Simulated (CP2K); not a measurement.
## Inner-shell spectrum of azetidine

Wanted: line positions and strengths at the N K edge of azetidine.

Main program and level: CP2K 2026.2; linear-response TDDFT with core-valence separation, all-electron GAPW.

## 1. The structure

Bond lengths: C1–C2 1.535 Å, C2–N3 1.483 Å, C1–C4 1.535 Å, N3–C4 1.483 Å, C1–H5 1.096 Å, C1–H6 1.092 Å, C2–H7 1.096 Å, C2–H8 1.093 Å, N3–H9 1.021 Å, C4–H10 1.093 Å, C4–H11 1.096 Å. Angles: C1–C2–N3 88.3°, C1–C2–H7 114.5°, C1–C2–H8 115.8°, N3–C2–H7 113.4°, N3–C2–H8 114.9°, H7–C2–H8 108.9°, C2–C1–C4 84.8°, C2–C1–H5 114.1°, C2–C1–H6 116.4°, C4–C1–H5 114.1°, C4–C1–H6 116.4°, H5–C1–H6 109.5°, C2–N3–C4 88.5°, C2–N3–H9 112.9°.

## 2. Geometry

The start structure is a rough guess, built from the bonding pattern.

run.inp

```
&GLOBAL
  PROJECT mol
  RUN_TYPE GEO_OPT
  PRINT_LEVEL LOW
  PREFERRED_DIAG_LIBRARY SCALAPACK
&END GLOBAL
&MOTION
  &GEO_OPT
    OPTIMIZER BFGS
    MAX_ITER 60
    MAX_FORCE 6.0E-4
    MAX_DR 6.0E-3
    RMS_DR 3.0E-3
  &END GEO_OPT
&END MOTION
&FORCE_EVAL
  &DFT
    BASIS_SET_FILE_NAME BASIS_MOLOPT_UZH
    POTENTIAL_FILE_NAME POTENTIAL_UZH
    CHARGE 0
    &MGRID
      CUTOFF 320
      REL_CUTOFF 40
    &END MGRID
    &SCF
      EPS_SCF 1.0E-6
      MAX_SCF 60
    &END SCF
    &XC
      &XC_FUNCTIONAL PBE
      &END XC_FUNCTIONAL
    &END XC
  &END DFT
  &SUBSYS
    &CELL
      ABC 11 11 11
      PERIODIC XYZ
    &END CELL
    &TOPOLOGY
      &CENTER_COORDINATES
      &END CENTER_COORDINATES
    &END TOPOLOGY
    &COORD
      C    -0.059900    0.878700   -0.223200
      C     1.053800   -0.168100   -0.078400
      N     0.063500   -1.069900    0.559000
      C    -1.008600   -0.325800   -0.146300
      H    -0.140500    1.566600    0.626300
      H    -0.072700    1.447300   -1.155800
      H     1.442400   -0.551600   -1.028900
      H     1.895100    0.117300    0.559100
      H     0.021700   -0.960300    1.573000
      H    -1.923300   -0.174800    0.433400
      H    -1.271400   -0.759200   -1.118200
    &END COORD
    &KIND C
      BASIS_SET TZV2P-MOLOPT-PBE-GTH-q4
      POTENTIAL GTH-PBE-q4
    &END KIND
    &KIND N
      BASIS_SET TZV2P-MOLOPT-PBE-GTH-q5
      POTENTIAL GTH-PBE-q5
    &END KIND
    &KIND H
      BASIS_SET TZV2P-MOLOPT-PBE-GTH-q1
      POTENTIAL GTH-PBE-q1
    &END KIND
  &END SUBSYS
&END FORCE_EVAL
```

The run is started by

```
$ OMP_NUM_THREADS=2 cp2k.psmp -i run.inp -o run.out
```

Numbers of over 12 decimals in the logs are rounded to 6 here.

Log:

```text
 [... set-up and first SCF ...]
    13 DIIS/Diag.  0.95E-06    0.6     0.00000065       -31.1238163988 -1.63E-12
  *** SCF run converged in    13 steps ***
  Electronic density on regular grids:        -23.9999999999        0.0000000001
  Core density on regular grids:               23.9999999983       -0.0000000017
  Total charge density on r-space grids:       -0.0000000016
  Total charge density g-space grids:          -0.0000000016
  Overlap energy of the core charge distribution:               1.79866e-06
[...]
Total charge density on r-space grids:       -0.0000000016
  Total charge density g-space grids:          -0.0000000016
  Overlap energy of the core charge distribution:               1.57253e-06
  Self energy of the core charge distribution:                -74.686783
  Core Hamiltonian energy:                                     23.373546
  Hartree energy:                                              30.474515
  Exchange-correlation energy:                                -10.295282
  Total energy:                                               -31.134003
 ENERGY| Total FORCE_EVAL ( QS ) energy [hartree]            -31.134003
```

Wall time 6.4 min (2 threads of Arm Neoverse V2, shared host); peak memory 0.76 GiB.

The optimisation converged. Bond lengths (Å): C1–C2 1.548, C1–C4 1.549, C2–N3 1.493, N3–C4 1.493, C–H 1.095 to 1.105, N–H 1.022.

## 3. N K edge, PBEh(45%), aug-cc-pVDZ

One atom of each bonding pattern is excited: N3 (bonded to 2 C and H).

run.inp

```
&GLOBAL
  PROJECT mol
  RUN_TYPE ENERGY
  PRINT_LEVEL LOW
  PREFERRED_DIAG_LIBRARY SCALAPACK
&END GLOBAL
&FORCE_EVAL
  &DFT
    BASIS_SET_FILE_NAME EMSL_BASIS_SETS
    POTENTIAL_FILE_NAME POTENTIAL
    AUTO_BASIS RI_XAS MEDIUM
    CHARGE 0
    &MGRID
      CUTOFF 300
      REL_CUTOFF 50
      NGRIDS 5
    &END MGRID
    &QS
      METHOD GAPW
    &END QS
    &POISSON
      PERIODIC NONE
      PSOLVER WAVELET
    &END POISSON
    &SCF
      SCF_GUESS ATOMIC
      EPS_SCF 1.0E-07
      MAX_SCF 60
    &END SCF
    &XC
      &XC_FUNCTIONAL
        &HYB_GGA_XC_PBEH
          _BETA 0.45
        &END HYB_GGA_XC_PBEH
      &END XC_FUNCTIONAL
      &HF
        FRACTION 0.45
        &MEMORY
          MAX_MEMORY 3600
        &END MEMORY
      &END HF
    &END XC
    &XAS_TDP
      &DONOR_STATES
        DEFINE_EXCITED BY_INDEX
        ATOM_LIST 3
        STATE_TYPES 1s
        N_SEARCH 4
        LOCALIZE
      &END DONOR_STATES
      TAMM_DANCOFF T
      N_EXCITED 30
      GRID N 150 200
      &KERNEL
        RI_REGION 3
        &XC_FUNCTIONAL
          &HYB_GGA_XC_PBEH
            _BETA 0.45
          &END HYB_GGA_XC_PBEH
        &END XC_FUNCTIONAL
        &EXACT_EXCHANGE
          FRACTION 0.45
        &END EXACT_EXCHANGE
      &END KERNEL
    &END XAS_TDP
    &LOCALIZE
    &END LOCALIZE
  &END DFT
  &SUBSYS
    &CELL
      ABC 12 12 12
      PERIODIC NONE
    &END CELL
    &TOPOLOGY
      &CENTER_COORDINATES
      &END CENTER_COORDINATES
    &END TOPOLOGY
    &COORD
      C    -0.011746    0.824383   -0.539582
      C     1.057426   -0.096874    0.097150
      N     0.030246   -1.176999    0.174050
      C    -1.054257   -0.158474    0.050232
      H    -0.049162    1.864621   -0.200102
      H     0.015079    0.796719   -1.634693
      H     1.943510   -0.352186   -0.501633
      H     1.389895    0.278556    1.081666
      H     0.026113   -1.714278    1.043246
      H    -1.451396    0.197983    1.017491
      H    -1.895707   -0.463450   -0.587823
    &END COORD
    &KIND C
      BASIS_SET aug-cc-pVDZ
      POTENTIAL ALL
    &END KIND
    &KIND N
      BASIS_SET aug-cc-pVDZ
      POTENTIAL ALL
    &END KIND
    &KIND H
      BASIS_SET aug-cc-pVDZ
      POTENTIAL ALL
    &END KIND
  &END SUBSYS
&END FORCE_EVAL
```

Log:

```text
[banner, memory and clock lines left out]
 [... set-up lines ...]
 [... banner ...]
 TOTAL NUMBERS AND MAXIMUM NUMBERS
  Total number of            - Atomic kinds:                                   3
                             - Atoms:                                         11
                             - Shell sets:                                    67
                             - Shells:                                        71
                             - Primitive Cartesian functions:                117
                             - Cartesian basis functions:                    163
                             - Spherical basis functions:                    155
  Maximum angular momentum of the orbital basis functions:                     2
 SCF PARAMETERS         Density guess:                                    ATOMIC
                        max_scf:                                              60
                        max_scf_history:                                       0
                        max_diis:                                              4
                        eps_scf:                                        1.00E-07
                        eps_scf_history:                                0.00E+00
                        eps_diis:                                       1.00E-01
                        eps_eigval:                                     1.00E-05
                        level_shift [a.u.]:                             0.000000
                        Mixing method:                           DIRECT_P_MIXING
                        No outer SCF
 Extrapolation method: initial_guess
 Number of electrons:                                                         32
 Number of occupied orbitals:                                                 16
 Number of molecular orbitals:                                                16
 Number of orbital functions:                                                155
 Number of independent orbital functions:                                    155
 SCF WAVEFUNCTION OPTIMIZATION
  Step     Update method      Time    Convergence         Total energy    Change
     1 P_Mix/Diag. 0.40E+00    7.6     0.51118550      -174.2260312340 -1.74E+02
     2 P_Mix/Diag. 0.40E+00    1.9     0.22608482      -173.5896388357  6.36E-01
     3 P_Mix/Diag. 0.40E+00    1.9     0.15200559      -173.3182289295  2.71E-01
     4 P_Mix/Diag. 0.40E+00    1.9     0.09963255      -173.1974031345  1.21E-01
     5 DIIS/Diag.  0.70E-02    1.9     0.07773528      -173.1404343650  5.70E-02
     6 DIIS/Diag.  0.31E-02    1.9     0.00748573      -173.0777337419  6.27E-02
     7 DIIS/Diag.  0.92E-02    1.8     0.01132383      -173.0775913249  1.42E-04
     8 DIIS/Diag.  0.37E-03    1.9     0.00063991      -173.0777519216 -1.61E-04
     9 DIIS/Diag.  0.15E-03    1.9     0.00008880      -173.0777523778 -4.56E-07
    10 DIIS/Diag.  0.73E-05    1.9     0.00001581      -173.0777524055 -2.77E-08
    11 DIIS/Diag.  0.35E-05    1.9     0.00000325      -173.0777524059 -3.93E-10
    12 DIIS/Diag.  0.40E-05    1.9     0.00000174      -173.0777524059 -1.42E-11
    13 DIIS/Diag.  0.99E-06    1.9     0.00000033      -173.0777524059 -7.08E-12
    14 DIIS/Diag.  0.23E-06    1.8     0.00000016      -173.0777524059 -6.54E-13
    15 DIIS/Diag.  0.12E-06    1.9     0.00000006      -173.0777524059  5.68E-14
  *** SCF run converged in    15 steps ***
  Electronic density on regular grids:        -24.4877276354        7.5122723646
  Core density on regular grids:               32.0000000000       -0.0000000000
  Hard and soft densities (Lebedev):         -167.2556936393     -159.7434210938
  Total Rho_soft + Rho1_hard - Rho1_soft      -32.0000001808
  Total charge density (r-space):              -0.0000001808
  Total Rho_soft + Rho0_soft (g-space):        -0.0000002324
  Overlap energy of the core charge distribution:               4.33333e-06
  Self energy of the core charge distribution:               -145.011134
  Core Hamiltonian energy:                                    -25.892055
  Hartree energy:                                              56.088011
  Exchange-correlation energy:                                 -6.266901
  Hartree-Fock Exchange energy:                               -11.085593
  GAPW| Exc from hard and soft atomic rho1:                    -8.266898
  GAPW| local Eh = 1 center integrals:                        -32.643188
  Total energy:                                              -173.077752
  !===========================================================================!
  !                              XAS TDP                                      !
  !    Starting TDDFPT driven X-rays absorption spectroscopy calculations     !
  !===========================================================================!
  # Create and initialize the XAS_TDP environment
 LOCALIZE| The spread relative to a set of orbitals is computed
 LOCALIZE| Orbitals to be localized: Those with index between          1 and        4
 LOCALIZE| Spread defined by the Berry phase operator
 LOCALIZE| Optimal unitary transformation generated by Jacobi algorithm
  XAS_TDP| Reference calculation: Restricted Closed-Shell Kohn-Sham
  XAS_TDP| Tamm-Dancoff Approximation (TDA): On
  XAS_TDP| Transition Dipole Representation: VELOCITY
  XAS_TDP| EPS_PGF_XAS: 1.0E-05 (= EPS_PGF_ORB)
  XAS_TDP| EPS_FILTER: 1.0E-10
  XAS_TDP| Radial Grid(s) Info: Kind,  na,  nr
                                   N, 150, 200
  XAS_TDP| RI Region's Radius:  3.00 Ang
  XAS_TDP| XC Kernel Functional(s) used for the kernel:
 [... set-up lines ...]
  XAS_TDP| Exact Exchange Kernel: Yes
  EXACT_EXCHANGE| Scale: 0.450
  EXACT_EXCHANGE| Potential : Coulomb
  EXACT_EXCHANGE| EPS_SCREENING: 1.0E-08
  XAS_TDP| Overlap matrix occupation:  1.00
  # Localizing core orbitals for better identification
    Spread Functional     sum_in -w_i ln(|z_in|^2)    sum_in w_i(1-|z_in|^2)
                          sum_in w_i(1-|z_in|^2)/n
    Initial Spread (Berry) :                 0.3726439884        0.3721912524
                                             0.0930478131
    Localization by iterative Jacobi rotation
    Localization  for spin   1 converged in      2 iterations
    Spread Functional     sum_in -w_i ln(|z_in|^2)    sum_in w_i(1-|z_in|^2)
                          sum_in w_i(1-|z_in|^2)/n
    Total Spread (Berry) :                   0.3660370684        0.3656015609
                                             0.0914003902
  # Diagonalize localized MOs wrt the KS matrix in the subspace of each excited
    atom for better donor state identification.
  # Assign the relevant subset of the    4  lowest energy MOs to excited atoms
                    Associated    Associated        Distance to   MO spread (Ang^2)
  Spin  MO index    atom index     atom kind    MO center (Ang)   -w_i ln(|z_ij|^2)
     1         1             3             N          1.466E-04           1.984E-02
  # Integrating the xc kernel on the atomic grids ...
      Excited atom, natoms in RI_REGION:
                 3                   10
  # Computing the RI 3-center Coulomb integrals ...
  # Computing the RI 3-center Exchange integrals for batch    1(/   1) of 1 atoms of kind: N
  # Start of calculations for donor state of type 1s for atom   3 of kind N
    The following localized MO(s) have been associated with the donor state(s)
    based on the overlap with the components of a minimal STO basis:
                                             Spin   MO index     overlap(sum)
                                                1          1          0.99458
    The next best overlap for spin 1 is 0.00000 for MO with index    1
    Mulliken population analysis retricted to the associated MO(s) yields:
                                                  Spin  MO index     charge
                                                     1         1      0.995
    Calculations done:
    First singlet XAS excitation energy (eV):                397.668255
  !===========================================================================!
  !     End of TDDFPT driven X-rays absorption spectroscopy calculations      !
  !===========================================================================!
 ENERGY| Total FORCE_EVAL ( QS ) energy [hartree]           -173.077752
```

It took 39 s on 2 threads; peak memory 1.4 GiB; 67 s of CPU time.

155 basis functions. The leading line of an atom is its first one with 35 % of the strongest within 2.5 eV of its lowest line over the strength cut. The first lines with a strength over 0.0015, states within 0.01 eV together:

| atom | energy (eV) | states | strength, one atom |
| --- | --- | --- | --- |
| N3 (bonded to 2 C and H) | 397.67 | 1 | 0.0092 |
|  | 398.66 | 1 | 0.0046 |
|  | 398.68 | 1 | 0.0157 |
|  | 399.70 | 1 | 0.0146 |
|  | 399.82 | 1 | 0.0015 |
|  | 399.87 | 1 | 0.0227 |
|  | 400.12 | 1 | 0.0016 |

On this uncorrected scale the thresholds (GW2X ionisation energy less its shift, from the run below) lie at N3 400.0 eV; lines above them are discretised continuum.

Broadened with Gaussians of full width 0.5 eV, alike atoms added (oscillator strength per eV; rows of zeros left out):

| E (eV) | sum |
| --- | --- |
| 397.25 | 0.003 |
| 397.50 | 0.013 |
| 397.75 | 0.016 |
| 398.00 | 0.005 |
| 398.25 | 0.006 |
| 398.50 | 0.028 |
| 398.75 | 0.037 |
| 399.00 | 0.015 |
| 399.25 | 0.006 |
| 399.50 | 0.028 |
| 399.75 | 0.066 |
| 400.00 | 0.053 |
| 400.25 | 0.024 |
| 400.50 | 0.027 |
| 400.75 | 0.024 |
| 401.00 | 0.008 |
| 401.25 | 0.010 |
| 401.50 | 0.037 |
| 401.75 | 0.042 |
| 402.00 | 0.021 |
| 402.25 | 0.010 |
| 402.50 | 0.008 |
| 402.75 | 0.007 |
| 403.00 | 0.009 |
| 403.25 | 0.010 |
| 403.50 | 0.016 |
| 403.75 | 0.011 |
| 404.00 | 0.003 |
| 404.50 | 0.001 |
| 404.75 | 0.002 |
| 405.00 | 0.003 |
| 405.25 | 0.007 |
| 405.50 | 0.009 |

## 4. GW2X correction, N K edge

Changed: GW2X switched on. The orbitals of the earlier run with this functional and basis are copied in, so most of the SCF is skipped.

Changes to run.inp since step 3:

```diff
@@ -25,3 +25,3 @@
     &SCF
-      SCF_GUESS ATOMIC
+      SCF_GUESS RESTART
       EPS_SCF 1.0E-07
@@ -64,2 +64,4 @@
       &END KERNEL
+      &GW2X
+      &END GW2X
     &END XAS_TDP
```

Log:

```text
 [... SCF ...]
 Total energy:                                              -173.077752
 [...]
  # Start of calculations for donor state of type 1s for atom   3 of kind N
    The following localized MO(s) have been associated with the donor state(s)
    based on the overlap with the components of a minimal STO basis:
                                             Spin   MO index     overlap(sum)
                                                1          1          0.99458
    The next best overlap for spin 1 is 0.00000 for MO with index    1
    Mulliken population analysis retricted to the associated MO(s) yields:
                                                  Spin  MO index     charge
                                                     1         1      0.995
    - GW2X correction for donor MO with spin  1 and MO index    1:
                             iteration                convergence (eV)
                                     1                       14.598888
                                     2                        3.000242
                                     3                        0.050426
                                     4                        0.000012
      Final GW2X shift for this donor MO (eV):   5.121801
    Calculations done:
    First singlet XAS excitation energy (eV):                402.790054
    Ionization potentials for XPS (GW2X):                    405.074382
  !===========================================================================!
  !     End of TDDFPT driven X-rays absorption spectroscopy calculations      !
  !===========================================================================!
 ENERGY| Total FORCE_EVAL ( QS ) energy [hartree]           -172.093012
```

It took 14 s on 2 threads; peak memory 1.4 GiB; 24 s of CPU time.

The closing ENERGY line (-172.093 Ha) differs from the SCF total energy (-173.078 Ha); it is printed after the GW2X step and isn't used here.

Against PBEh(45%) in aug-cc-pVDZ, the leading line moves by +5.12 eV, to 402.79 eV.

| atom | GW2X shift (eV) | core ionisation energy (eV) | leading line (eV) | term value (eV) |
| --- | --- | --- | --- | --- |
| N3 | 5.12 | 405.07 | 402.79 | 2.28 |

## 5. Another functional, N K edge

Changed: functional from PBEh(45%) to BHandHLYP.

Changes to run.inp since step 3:

```diff
@@ -31,8 +31,7 @@
       &XC_FUNCTIONAL
-        &HYB_GGA_XC_PBEH
-          _BETA 0.45
-        &END HYB_GGA_XC_PBEH
+        &HYB_GGA_XC_BHANDHLYP
+        &END HYB_GGA_XC_BHANDHLYP
       &END XC_FUNCTIONAL
       &HF
-        FRACTION 0.45
+        FRACTION 0.5
         &MEMORY
@@ -56,8 +55,7 @@
         &XC_FUNCTIONAL
-          &HYB_GGA_XC_PBEH
-            _BETA 0.45
-          &END HYB_GGA_XC_PBEH
+          &HYB_GGA_XC_BHANDHLYP
+          &END HYB_GGA_XC_BHANDHLYP
         &END XC_FUNCTIONAL
         &EXACT_EXCHANGE
-          FRACTION 0.45
+          FRACTION 0.5
         &END EXACT_EXCHANGE
```

Log:

```text
 [... SCF ...]
 Total energy:                                              -173.146358
 [...]
  # Start of calculations for donor state of type 1s for atom   3 of kind N
    The following localized MO(s) have been associated with the donor state(s)
    based on the overlap with the components of a minimal STO basis:
                                             Spin   MO index     overlap(sum)
                                                1          1          0.99455
    The next best overlap for spin 1 is 0.00000 for MO with index    1
    Mulliken population analysis retricted to the associated MO(s) yields:
                                                  Spin  MO index     charge
                                                     1         1      0.995
    Calculations done:
    First singlet XAS excitation energy (eV):                399.820876
  !===========================================================================!
  !     End of TDDFPT driven X-rays absorption spectroscopy calculations      !
  !===========================================================================!
 ENERGY| Total FORCE_EVAL ( QS ) energy [hartree]           -173.146358
```

Run time: 40 s. Hardware: 2 threads; peak memory 1.4 GiB; 68 s of CPU time.

Against PBEh(45%) in aug-cc-pVDZ, the leading line moves by +2.15 eV, to 399.82 eV; the strength of N3's goes from 0.0092 to 0.0116. The next line of N3 over the strength cut lies 1.12 eV higher, against 0.99.

(Part 1 of 2 ends here.)

[Banner, clock and machine lines of the logs are left out without a mark of their own.]

[Logs are printed without paths, hosts, clocks, repeated set-up lines and the standing remarks that a program may print on its own settings, such as how far it seeks lower states.]

[Hosts, paths, dates, database ids (printed as entryN), source tags and the programs' standing remarks are cut or masked in the printed files.]
